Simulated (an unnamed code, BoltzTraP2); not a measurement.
# Band extrema and thermoelectric coefficients of Ba2SO (invented, CuAu-ordered zincblende type)

Aim: where do the bands of Ba2SO (invented, CuAu-ordered zincblende type) have their extrema, how heavy are electrons and holes, and what Seebeck coefficient follows?

Method: DFT PBE, scalar-relativistic, plane waves, PAW, in the unnamed code.

### Step 1. The structure

It takes space group P-4m2 (No. 115, tetragonal). The conventional cell has a = 4.825 Å, b = 4.825 Å, c = 6.824 Å, α = 90.00°, β = 90.00°, γ = 90.00°. Nearest to O lie 4 Ba at 2.95 Å. S has 4 Ba at 2.95 Å nearest. Nearest to Ba lie 2 O at 2.95 Å and 2 S at 2.95 Å. Farther neighbours and most contacts between anions are not listed.

### Step 2. A first look on a coarse mesh

A coarse mesh with broad smearing shows cheaply whether there is a gap and how far the cell is from rest. The later settings follow from it.

Input file input.yaml:

```yaml
crystal:
  lattice:
    - [4.82549, 0.0, 0.0]
    - [0.0, 4.82549, 0.0]
    - [0.0, 0.0, 6.82428]
  atoms:
    - { symbol: O, position: [0.0, 0.0, 0.0] }
    - { symbol: S, position: [0.5, 0.5, 0.5] }
    - { symbol: Ba, position: [0.0, 0.5, 0.25] }
    - { symbol: Ba, position: [0.5, 0.0, 0.75] }
kpoints:
  mp_grid: { grid: [4, 4, 4] }
hamiltonian:
  xc: pbe
scf:
  occupations: { method: gaussian, width: 0.1 }
output:
  forces: true
  stress: true
  eigenvalues: true
```

Launch:

```console
$ dft run input.yaml --threads 2 --pin off --max-ram 5120MiB --backend cpu --events-out ev --progress --plain --runs-dir out
```

Numbers of over 12 decimals in the logs are rounded to 6 here.

What it wrote:

```text
Engine: dft, aarch64-unknown-linux-gnu
Pseudopotentials: kind: paw
Pseudopotential: O, paw, valence charge 6, recommended cutoff 420 eV (normal), O.paw
Pseudopotential: S, paw, valence charge 6, recommended cutoff 420 eV (normal), S.paw
Pseudopotential: Ba, paw, valence charge 10, recommended cutoff 420 eV (normal), Ba.paw
Functional definition: PBE
  parameter kappa = 0.804
  parameter beta = 0.066725
  exchange = pbe_x(kappa = kappa, mu = beta*pi^2/3)
  correlation = pbe_c(beta = beta)
Crystal: 4 atoms, lattice volume = 158.906 Å³
Basis set: ecut = 420 eV, 3059 PW (Γ), exchange–correlation on 72×72×96 points (8 copies of the dense FFT grid, shifted against one another)
Bands: 20, of which v1, the nominal top of the filled ones, is band 16 counted from 1 (15 counted from 0)
Symmetry: 8 space group operations
Space group: P-4m2 (ITA 115), of the structure as read, at distance tolerance 5.4e-5 Å
k-points: 18 of 64 (time reversal used)
Non-local potential: O, projectors of the file, l = 0: 2, l = 1: 2, l = 2: 1
Non-local potential: S, projectors of the file, l = 0: 2, l = 1: 2, l = 2: 2
Non-local potential: Ba, projectors of the file, l = 0: 3, l = 1: 2, l = 2: 2, l = 3: 2
PAW form: soft (Blöchl's): semilocal exchange-correlation on the pseudo side does not see the compensation charge
PAW one-centre angular grid: O, 110 points (default); XC on 64 Gauss nodes
PAW one-centre angular grid: S, 110 points (default); XC on 64 Gauss nodes
PAW one-centre angular grid: Ba, 194 points (default); XC on 64 Gauss nodes
Initial density: superposition of atomic densities (neutral atoms: chi_scale 0, normalization atom), corrected by the library's trained network
Initial wavefunctions: pseudopotential atomic-orbital guess
Functional: x = pbe(κ = 0.804, μ = 0.219515), c = pbe(β = 0.066725)
SCF iter   1: F=—  HF=-13373.783404 eV  |F-HF|=—  |Δ(HF+E_count)|=         —  Δρ=2.42e-3  dr2=3.30e-2  ethr=1.77e-3  ⟨swp⟩=10.2  Hψ=2329  notcnv=0
preconditioner: auto → Resta (q_TF=auto, 2.089 Å⁻¹)  ε∞=3.1  [insulator: Δε(μ)=1.574 eV  Ē_g=10.748 eV  σ=0.100 eV  W_gap=1.00  n_scr=28 (ndim 8)  ℏωp=15.6 eV  f_vac=0.115  D(μ)=0.00/eV (n_scr^D=0)  ε∞_Penn≈3.1]
SCF iter   2: F=—  HF=-13373.779790 eV  |F-HF|=—  |Δ(HF+E_count)|=   3.61e-3  Δρ=1.17e-3  dr2=6.78e-3  ethr=1.03e-4  ⟨swp⟩=2.2  Hψ=647  notcnv=0
SCF iter   3: F=—  HF=-13373.781976 eV  |F-HF|=—  |Δ(HF+E_count)|=   2.19e-3  Δρ=1.62e-3  dr2=5.25e-3  ethr=2.12e-5  ⟨swp⟩=2.7  Hψ=560  notcnv=0
SCF iter   4: F=—  HF=-13373.782449 eV  |F-HF|=—  |Δ(HF+E_count)|=   4.72e-4  Δρ=1.04e-3  dr2=1.97e-3  ethr=1.64e-5  ⟨swp⟩=2.0  Hψ=612  notcnv=0
SCF iter   5: F=—  HF=-13373.782795 eV  |F-HF|=—  |Δ(HF+E_count)|=   3.46e-4  Δρ=2.51e-4  dr2=1.19e-4  ethr=6.15e-6  ⟨swp⟩=2.0  Hψ=420  notcnv=0
SCF iter   6: F=—  HF=-13373.782998 eV  |F-HF|=—  |Δ(HF+E_count)|=   2.03e-4  Δρ=5.33e-5  dr2=6.28e-6  ethr=3.72e-7  ⟨swp⟩=2.3  Hψ=563  notcnv=0
SCF iter   7: F=—  HF=-13373.783082 eV  |F-HF|=—  |Δ(HF+E_count)|=   8.40e-5  Δρ=8.61e-6  dr2=2.25e-7  ethr=1.96e-8  ⟨swp⟩=2.0  Hψ=592  notcnv=0
SCF iter   8: F=-13373.783082 eV  HF=-13373.783082 eV  |F-HF|=1.10e-8  |Δ(HF+E_count)|=   6.41e-7  Δρ=1.36e-6  dr2=6.31e-9  ethr=3.13e-10  ⟨swp⟩=8.1  Hψ=2066  notcnv=0
SCF 1 converged in 8 iterations: F = -13373.783082 eV  dr2 = 6.31e-9
  greatest PAW one-centre occupation: 0.955 electrons in one spin orbital (limit 2), on the Ba atom at site 3 (counted from 0), in its partial waves of l = 0
SCF converged after 8 iterations
Free energy (F): -13373.783082 eV
Harris-Foulkes:  -13373.783082 eV  (|F-HF|=1.10e-8)
Internal energy: -13373.783082 eV  (E = F + TS)
E sigma→0 (E₀):  -13373.783082 eV
Fermi energy:    4.689848 eV
--- Per-component energies (eV) ---
  E_band       = -188.235631
  E_kinetic    = 614.130404
  E_local      = -1456.972441  (includes V_loc(G=0)·N_el)
  E_nonlocal   = 189.889154
  E_hartree    = 514.312879
  E_xc         = -507.605704
  E_vxc        = -453.230358  (∫ρ·V_xc dr)
  E_paw        = -11208.772777  (= ΣΔE_a)
  E_vpaw       = -110.680171  (= ΣTr[D̂ρ^β])
  E_aug_tail   = 0.002327  (compensation charges beyond the density's cutoff)
  E_ewald      = -1518.766924
  E_smearing   = -0.000000  (= −TS)
  E_closure    = -0.000000  (closes the sum)
  Σ components = -13373.783082   (vs F -13373.783082, Δ=0.00e0)
--- Forces (eV/Å), atoms counted from 1 ---
  atom   1  O     -0.00000000     0.00000000     0.00000000
  atom   2  S     -0.00000000     0.00000000     0.00000000
  atom   3  Ba     0.00000000    -0.00000000    -1.75159137
  atom   4  Ba     0.00000000    -0.00000000     1.75159137
  max |Σ_I F_I| component: 6.01e-17 eV/Å
--- Stress (GPa, compression-positive) ---
       -2.745587       0.000000      -0.000000
        0.000000      -2.745587      -0.000000
       -0.000000      -0.000000      -2.739299
  P = ⅓ Tr σ = -2.7435 GPa (-27.435 kbar)
--- Band table (eV; the first three rows and the last of 18) ---
  k-point 0: bands = [... 12 lower, 2.3762, 3.3003, 3.7241, 3.7241, 5.5165, 6.6756, 7.5028, 8.5069]
  k-point 1: bands = [... 12 lower, 2.4018, 3.2338, 3.6757, 3.6757, 5.9614, 6.7341, 7.5906, 8.1649]
  k-point 2: bands = [... 12 lower, 2.4293, 3.1800, 3.6261, 3.6261, 6.7120, 7.1149, 7.3027, 7.3185]
  k-point 17: bands = [... 12 lower, 2.9013, 3.5197, 3.5197, 3.8552, 6.5473, 6.8326, 7.4301, 7.4301]
```

It took 3.3 s on 2 threads of Arm Neoverse V2, shared host; peak memory 0.35 GiB; 6.4 s of CPU time.

Reading the cycles: dr2 is the Hartree energy of the density residual (eV), the measure of convergence; HF is the Harris–Foulkes estimate of the energy, which meets the free energy F at convergence.

A gap read on the k-mesh alone can miss the band edges.

This step gave:

```
free energy                         : -13373.7831 eV
pressure                            : -2.743 GPa
energy per atom                     : -3343.4458 eV
volume per atom                     : 39.73 Å³
VBM k                               : -0.5, -0.5, -0.5
CBM k                               : 0, 0, 0
gap on the ground-state mesh        : 1.661 eV
direct gap on the ground-state mesh : 1.792 eV
```

Force by atom:

| atom | x (eV/Å) | y (eV/Å) | z (eV/Å) | size |
| --- | --- | --- | --- | --- |
| O1 | 0.00 | 0.00 | 0.00 | 0.00 |
| S2 | 0.00 | 0.00 | 0.00 | 0.00 |
| Ba3 | 0.00 | 0.00 | -1.75 | 1.75 |
| Ba4 | 0.00 | 0.00 | 1.75 | 1.75 |

The cell starts stretched (-2.7 GPa), and the mesh shows a gap of 1.66 eV.

### Step 3. Rough relaxation

The start is far from rest, so a rough relaxation on the coarse mesh comes first.

input.yaml, as its differences from that of step 2:

```diff
@@ -20 +20,6 @@
   eigenvalues: true
+relax:
+  adjacent_minimum: "off"
+  f_tol: 0.05
+  max_steps: 80
+  cell: { stress_tol: 0.5 }
```

What it wrote:

```text
[...]
Crystal: 4 atoms, lattice volume = 158.906 Å³
Basis set: ecut = 420 eV, 3059 PW (Γ), exchange–correlation on 72×72×96 points (8 copies of the dense FFT grid, shifted against one another)
Bands: 20, of which v1, the nominal top of the filled ones, is band 16 counted from 1 (15 counted from 0)
Symmetry: 8 space group operations
[...]
k-points: 18 of 64 (time reversal used)
[...]
SCF iter   1: F=—  HF=-13373.783404 eV  |F-HF|=—  |Δ(HF+E_count)|=         —  Δρ=2.42e-3  dr2=3.30e-2  ethr=1.77e-3  ⟨swp⟩=10.2  Hψ=2329  notcnv=0
[...]
SCF iter   8: F=-13373.783082 eV  HF=-13373.783082 eV  |F-HF|=1.11e-8  |Δ(HF+E_count)|=   6.41e-7  Δρ=1.36e-6  dr2=6.30e-9  ethr=3.13e-10  ⟨swp⟩=8.1  Hψ=2066  notcnv=0
SCF 1 converged in 8 iterations: F = -13373.783082 eV  dr2 = 6.30e-9
[...]
relax step   1: F+E_penalty+E_count = -13373.78308246 eV  Δ(F+E_penalty+E_count) = +0.000e0 eV  max|allowed force component| = 1.752e0 eV/Å  Δτ_max = 0.0000 Å  P = -2.743 GPa  Ω = 158.906 Å³  (8 SCF iters, dr2 threshold 1.00e-7 eV, accepted)
Crystal: 4 atoms, lattice volume = 153.161 Å³
Basis set: ecut = 420 eV, 2983 PW (Γ), exchange–correlation on 72×72×96 points (8 copies of the dense FFT grid, shifted against one another)
[...]
iter 1 solved again at ethr=5.80e-4 eV; its pass at ethr=3.10e-3 eV (dr2=1.86e-1 eV) is discarded
[...]
SCF iter   7: F=-13374.372604 eV  HF=-13374.372603 eV  |F-HF|=2.97e-7  |Δ(HF+E_count)|=   3.13e-5  Δρ=1.43e-5  dr2=3.39e-7  ethr=1.25e-9  ⟨swp⟩=7.1  Hψ=2454  notcnv=0
SCF 2 converged in 7 iterations: F = -13374.372604 eV  dr2 = 3.39e-7
relax step   2: F+E_penalty+E_count = -13374.37260371 eV  Δ(F+E_penalty+E_count) = -5.895e-1 eV  max|allowed force component| = 6.831e-1 eV/Å  Δτ_max = 0.1961 Å  P = -3.171 GPa  Ω = 153.161 Å³  energy of the carried Pulay correction = +2.899e-3 eV  (7 SCF iters, dr2 threshold 4.00e-7 eV, accepted)
Crystal: 4 atoms, lattice volume = 136.974 Å³
Basis set: ecut = 420 eV, 2711 PW (Γ), exchange–correlation on 72×72×96 points (8 copies of the dense FFT grid, shifted against one another)
[...]
SCF iter   7: F=-13374.631780 eV  HF=-13374.631780 eV  |F-HF|=2.41e-7  |Δ(HF+E_count)|=   1.87e-5  Δρ=1.15e-5  dr2=2.65e-7  ethr=1.25e-9  ⟨swp⟩=6.8  Hψ=2447  notcnv=0
SCF 3 converged in 7 iterations: F = -13374.631780 eV  dr2 = 2.65e-7
relax step   3: F+E_penalty+E_count = -13374.63178044 eV  Δ(F+E_penalty+E_count) = -2.592e-1 eV  max|allowed force component| = 5.884e-1 eV/Å  Δτ_max = 0.1982 Å  P = -0.666 GPa  Ω = 136.974 Å³  energy of the carried Pulay correction = +1.167e-2 eV  (7 SCF iters, dr2 threshold 4.00e-7 eV, accepted)
[...]
relax step   4: F+E_penalty+E_count = -13374.67778203 eV  Δ(F+E_penalty+E_count) = -4.600e-2 eV  max|allowed force component| = 4.614e-2 eV/Å  Δτ_max = 0.0632 Å  P = -0.644 GPa  Ω = 137.363 Å³  energy of the carried Pulay correction = +1.145e-2 eV  (7 SCF iters, dr2 threshold 4.00e-7 eV, accepted)
[...]
relax step   5: F+E_penalty+E_count = -13374.68433705 eV  Δ(F+E_penalty+E_count) = -6.555e-3 eV  max|allowed force component| = 8.236e-3 eV/Å  Δτ_max = 0.0024 Å  P = -0.068 GPa  Ω = 135.179 Å³  energy of the carried Pulay correction = +1.271e-2 eV  (6 SCF iters, dr2 threshold 4.00e-7 eV, accepted)
Basis set: ecut = 420 eV, 2669 PW (Γ), exchange–correlation on 64×64×90 points (8 copies of the dense FFT grid, shifted against one another)
[...]
SCF iter   5: F=-13374.679146 eV  HF=-13374.679146 eV  |F-HF|=5.31e-10  |Δ(HF+E_count)|=   3.07e-8  Δρ=5.26e-7  dr2=4.61e-10  ethr=1.25e-11  ⟨swp⟩=5.9  Hψ=1636  notcnv=0
SCF 6 converged in 5 iterations: F = -13374.679146 eV  dr2 = 4.61e-10
relax step   6: F+E_penalty+E_count = -13374.67914631 eV  Δ(F+E_penalty+E_count) = +5.191e-3 eV  max|allowed force component| = 8.392e-3 eV/Å  Δτ_max = 0.0000 Å  P = -0.152 GPa  Ω = 135.179 Å³  stress off target by 1.84e-1 GPa  SCF on the basis re-selected at this cell (its energy is not comparable with the rows above)  (5 SCF iters)
basis re-selected at this cell: Δ(F+E_penalty+E_count) = +5.191e-3 eV, ΔP = -0.084 GPa vs the last step (what re-selecting the basis moved, of the pressure what is left beyond the Pulay correction that the steps carried, after the strain that the cell walked since its last selection, with what the two solves' SCF thresholds leave and, on support functions, any second-order correction that the steps lacked; it is no measure of the basis error at this ecutwfc). The dense FFT grid was sized anew with the basis: this SCF ran on 32×32×45 points, the steps before it on 36×36×48, so part of this shift can come from that change (see relax.cell in the input reference). [rest of the remark cut]
SCF converged after 5 iterations
Free energy (F): -13374.679146 eV
[...]
Internal energy: -13374.679146 eV  (E = F + TS)
E sigma→0 (E₀):  -13374.679146 eV
Fermi energy:    5.704473 eV
[...]
--- Forces (eV/Å), atoms counted from 1 ---
  atom   1  O     -0.00000000    -0.00000000     0.00000000
  atom   2  S      0.00000000     0.00000000    -0.00000000
  atom   3  Ba     0.00000000     0.00000000    -0.00839218
  atom   4  Ba     0.00000000     0.00000000     0.00839218
  max |Σ_I F_I| component: 7.46e-17 eV/Å
--- Stress (GPa, compression-positive) ---
       -0.136218      -0.000000       0.000000
       -0.000000      -0.136218       0.000000
        0.000000       0.000000      -0.183815
  P = ⅓ Tr σ = -0.1521 GPa (-1.521 kbar)
--- Band table (eV; the first three rows and the last of 18) ---
  k-point 0: bands = [... 12 lower, 3.6998, 3.6998, 4.5883, 4.5883, 6.7854, 8.0242, 8.8944, 10.1866]
  k-point 1: bands = [... 12 lower, 3.8036, 3.8036, 4.4500, 4.4500, 7.2906, 8.0880, 9.1640, 9.9871]
  k-point 2: bands = [... 12 lower, 3.9915, 3.9915, 4.2282, 4.2282, 7.9403, 8.4127, 9.0039, 9.4313]
  k-point 17: bands = [... 12 lower, 3.9838, 3.9838, 4.2251, 4.6174, 8.0039, 8.4499, 8.5266, 8.5266]
--- Relaxed structure (5 steps of the walk, 5 accepted, 1 SCFs on fresh bases) ---
  F+E_penalty+E_count = -13374.67914631 eV   max|allowed force component| = 8.392e-3 eV/Å   (the final SCF, on the basis selected at the relaxed cell)
  cell:  # Å, volume = 135.1786 Å³
    - [4.563200, 0, -1.531586978718361e-17]
    - [0, 4.563200, 0]
    - [-2.165993171082757e-17, 0, 6.491858]
  atoms:
    - { symbol: O, position: [0, 0, 0] }
    - { symbol: S, position: [0.5, 0.500000, 0.500000] }
    - { symbol: Ba, position: [1.8904242832161953e-18, 0.500000, 0.201839] }
    - { symbol: Ba, position: [0.5, 0, 0.798161] }
```

It took 22 s on 2 threads; peak memory 0.38 GiB; 42 s of CPU time.

Relaxation path:

| step | energy less that of the first step (eV) | largest force component (eV/Å) | pressure (GPa) | volume (Å³) |
| --- | --- | --- | --- | --- |
| 1 | 0.0000 | 1.7516 | -2.74 | 158.91 |
| 2 | -0.5895 | 0.6831 | -3.17 | 153.16 |
| 3 | -0.8487 | 0.5884 | -0.67 | 136.97 |
| 4 | -0.8947 | 0.0461 | -0.64 | 137.36 |
| 5 | -0.9013 | 0.0082 | -0.07 | 135.18 |
| 6* | -0.8961 | 0.0084 | -0.15 | 135.18 |

Relaxation steps marked * repeat the geometry before them on a plane-wave basis chosen anew for their cell, so energy and pressure can jump there.

Forces are held to the 8 operations that the run works with; a distortion that breaks them can't arise in this run.

| conventional cell, symmetrised | before | after | change |
| --- | --- | --- | --- |
| a (Å) | 4.825 | 4.563 | -5.4 % |
| b (Å) | 4.825 | 4.563 | -5.4 % |
| c (Å) | 6.824 | 6.492 | -4.9 % |
| volume (Å³/atom) | 39.73 | 33.79 | -14.9 % |

The atoms that moved most (Å, as changes of fractional coordinates times the final cell):

| atom | dx | dy | dz | length |
| --- | --- | --- | --- | --- |
| Ba4 | 0.000 | 0.000 | 0.313 | 0.313 |
| Ba3 | 0.000 | 0.000 | -0.313 | 0.313 |

Final coordinates:

```cif
data_structure
_symmetry_space_group_name_H-M 'P 1'
_symmetry_Int_Tables_number 1
_cell_length_a 4.5632
_cell_length_b 4.5632
_cell_length_c 6.4919
_cell_angle_alpha 90.000
_cell_angle_beta 90.000
_cell_angle_gamma 90.000
_cell_volume 135.18
loop_
_atom_site_label
_atom_site_type_symbol
_atom_site_fract_x
_atom_site_fract_y
_atom_site_fract_z
_atom_site_occupancy
O1 O 0.00000 0.00000 0.00000 1
S2 S 0.50000 0.50000 0.50000 1
Ba3 Ba 0.00000 0.50000 0.20184 1
Ba4 Ba 0.50000 0.00000 0.79816 1
```

This step gave:

```
free energy                         : -13374.6791 eV
pressure                            : -0.1521 GPa
energy per atom                     : -3343.6698 eV
volume per atom                     : 33.79 Å³
gap on the ground-state mesh        : 2.168 eV
direct gap on the ground-state mesh : 2.197 eV
```

The relaxation ends with a largest force component of 0.0084 eV/Å and a pressure of -0.15 GPa.

### Step 4. Relaxation

Band edges move by tens of meV for each per cent of volume, so cell and ions are relaxed before anything is read from the bands.

Input file input.yaml:

```yaml
crystal:
  lattice:
    - [4.5632000367, 0.0, 0.0]
    - [0.0, 4.5632000367, 0.0]
    - [0.0, 0.0, 6.4918581373]
  atoms:
    - { symbol: O, position: [0.0, 0.0, 0.0] }
    - { symbol: S, position: [0.5, 0.5, 0.5] }
    - { symbol: Ba, position: [0.0, 0.5, 0.2018392068] }
    - { symbol: Ba, position: [0.5, 0.0, 0.7981607932] }
kpoints:
  mp_grid: { grid: [6, 6, 4] }
hamiltonian:
  xc: pbe
scf:
  occupations: { method: gaussian, width: 0.02 }
output:
  forces: true
  stress: true
  eigenvalues: true
relax:
  adjacent_minimum: "off"
  f_tol: 0.005
  max_steps: 80
  cell: { stress_tol: 0.05 }
```

What it wrote:

```text
[...]
Crystal: 4 atoms, lattice volume = 135.179 Å³
Basis set: ecut = 420 eV, 2669 PW (Γ), exchange–correlation on 64×64×90 points (8 copies of the dense FFT grid, shifted against one another)
Bands: 20, of which v1, the nominal top of the filled ones, is band 16 counted from 1 (15 counted from 0)
Symmetry: 8 space group operations
[...]
k-points: 30 of 144 (time reversal used)
[...]
--- Relaxed structure (4 steps of the walk, 3 accepted, 1 SCFs on fresh bases) ---
[...]
cell:  # Å, volume = 134.5710 Å³
    - [4.559908, 0.0, 0]
    - [0.0, 4.559908, 0.0]
    - [0, 0.0, 6.472013]
  atoms:
    - { symbol: O, position: [0, 0.0, 0] }
    - { symbol: S, position: [0.500000, 0.500000, 0.5] }
    - { symbol: Ba, position: [0, 0.500000, 0.201251] }
    - { symbol: Ba, position: [0.500000, 0.0, 0.798749] }
[key lines of the parts left out:]
SCF converged after 5 iterations
Free energy (F): -13374.679990 eV
Fermi energy:    5.739634 eV
P = ⅓ Tr σ = 0.0017 GPa (0.017 kbar)
```

It took 24 s on 2 threads; peak memory 0.39 GiB; 47 s of CPU time.

The steps of the relaxation:

| step | energy less that of the first step (eV) | largest force component (eV/Å) | pressure (GPa) | volume (Å³) |
| --- | --- | --- | --- | --- |
| 1 | 0.0000 | 0.0115 | -0.15 | 135.18 |
| 2 | -0.0004 | 0.0474 | 0.12 | 134.11 |
| 3 | -0.0006 | 0.0167 | -0.01 | 134.68 |
| 4 | -0.0007 | 0.0047 | 0.01 | 134.57 |
| 5* | -0.0003 | 0.0048 | 0.00 | 134.57 |

Relaxation steps marked * repeat the geometry before them on a plane-wave basis chosen anew for their cell, so energy and pressure can jump there. Relaxation step 2 was tried and not accepted.

Forces are held to the 8 operations that the run works with; a distortion that breaks them can't arise in this run.

| conventional cell, symmetrised | before | after | change |
| --- | --- | --- | --- |
| a (Å) | 4.563 | 4.560 | -0.1 % |
| b (Å) | 4.563 | 4.560 | -0.1 % |
| c (Å) | 6.492 | 6.472 | -0.3 % |
| volume (Å³/atom) | 33.79 | 33.64 | -0.4 % |

Final coordinates:

```xyz
4
Lattice="4.5599 0.0000 0.0000 0.0000 4.5599 0.0000 0.0000 0.0000 6.4720" Properties=species:S:1:pos:R:3 pbc="T T T"
O     0.0000    0.0000    0.0000
S     2.2800    2.2800    3.2360
Ba    0.0000    2.2800    1.3025
Ba    2.2800    0.0000    5.1695
```

This step gave:

| Property | Result |
| --- | --- |
| free energy | -13374.6800 eV |
| pressure | 0.001701 GPa |
| energy per atom | -3343.6700 eV |
| volume per atom | 33.64 Å³ |
| gap on the ground-state mesh | 2.176 eV |
| direct gap on the ground-state mesh | 2.201 eV |

[end of part 1 of 3]

[Launcher and loader lines and one remark on files are left out of these logs.]

[Logs are printed without paths, hosts, clocks, repeated set-up lines and the standing remarks that a program may print on its own settings, such as how far it seeks lower states.]

[Hosts, paths, dates, database ids (printed as entryN), source tags and the programs' standing remarks are cut or masked in the printed files.]
